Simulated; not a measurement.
# Magnetic state of free-standing triangular Cr monolayer, spacing 3.072 A from several starts

Does free-standing triangular Cr monolayer, spacing 3.072 A prefer parallel or opposed moments?

Main program and level: unnamed code; PBE; plane-wave spin-polarised DFT, collinear, PAW, self-consistent single point; PAW set soft_1.

### 1. The structure

The cell holds 1 atom: 1 Cr. Cell: a = 3.072 Å, b = 3.072 Å, c = 14.000 Å, α = 90.0°, β = 90.0°, γ = 120.0°. model lattice. Vacuum lies along c.

### 2. Run 1 (ferro +)

The density is converged from the given moments; the state reached depends on that start.

All moments start parallel, the simplest order.

Contents of input.yaml:

```yaml
crystal:
  lattice:
    - [3.072, 0.0, 0.0]
    - [-1.536, 2.66043, 0.0]
    - [0.0, 0.0, 14.0]
  atoms:
    - { symbol: Cr, position: [0.0, 0.0, 0.5], spin: 2.5 }
magnetization:
  spin_polarized: true
kpoints:
  mp_grid: { grid: [16, 16, 1] }
hamiltonian:
  xc: pbe
  pseudopotentials: { kind: paw, paw: { folder: soft_1 } }
scf:
  occupations: { method: fermi_dirac, width: 0.1 }
  lower_state_search: "off"
checkpoint:
  write: ground.run
  compress: false
  write_wavefunctions: false
  write_every: 100000
```

Launch:

```
$ dft run input.yaml --threads 4 --pin off --max-ram 8192MiB --backend cpu --events-out ev --progress --plain --runs-dir out
```

Planned after this: run 2 (antiferro q=(0,1/2,0) +−); energies of the orders. Settings of the main run: cutoff 420 eV, 16×16×1 k-mesh, Fermi-Dirac occupations, smearing width 0.1 eV, search for lower states off, start orbitals atoms, PAW set soft 1.

What does the calculation give for the largest site moment in that state and next state?

Of the runs that finished, the antiferromagnetic state from the start «antiferro q=(0,1/2,0) +−» lies lowest, with moments up to 4.16 μB, 280 meV a magnetic atom below the next, a ferromagnetic state. The moments on Cr change by no more than 2 % between the orders, so they keep their size. A coupling run on the lowest state with moments reads a negative rotation (-21 meV a cell at q = (0.25, -0.25, 0.00) of its cell, a point of a coarse mesh), so another order, collinear or not, may lie lower; for orders in the ranking the self-consistent energies outweigh this reading.

- lowest state found: antiferromagnetic (started as antiferro q=(0,1/2,0) +−)
- largest site moment in that state: 4.16 μB
- net moment a cell in that state: 0 μB
- next state: ferromagnetic, 280 meV a magnetic atom higher

Wall times in the study that this comes from, which may hold more runs than are used here (PBE, spin-polarised, Cr, cutoff 420 eV), all on 4 threads of Arm Neoverse V1, shared host:

| run | atoms | k-mesh | wall time |
| --- | --- | --- | --- |
| SCF | 1 | 16×16×1 | 2.2 s |
| SCF | 2 | 16×8×1 | 5.5 s |
| SCF, exchange couplings and bands, from a saved state | 2 | 16×8×1 | 3.1 min |

Each time is that of one step. Some steps read the files of earlier runs, which need not all be listed here.

[Logs and program files are shortened in this print: banners, set-up blocks, solver, clock and traceback lines can be left out without a mark of their own.]

[Logs are printed without paths, hosts, clocks, repeated set-up lines and the standing remarks that a program may print on its own settings, such as how far it seeks lower states.]

[Hosts, paths, dates, database ids (printed as entryN), source tags and the programs' standing remarks are cut or masked in the printed files.]

[Where a cell is said to come from a database of computed structures, the database is the Materials Project.]
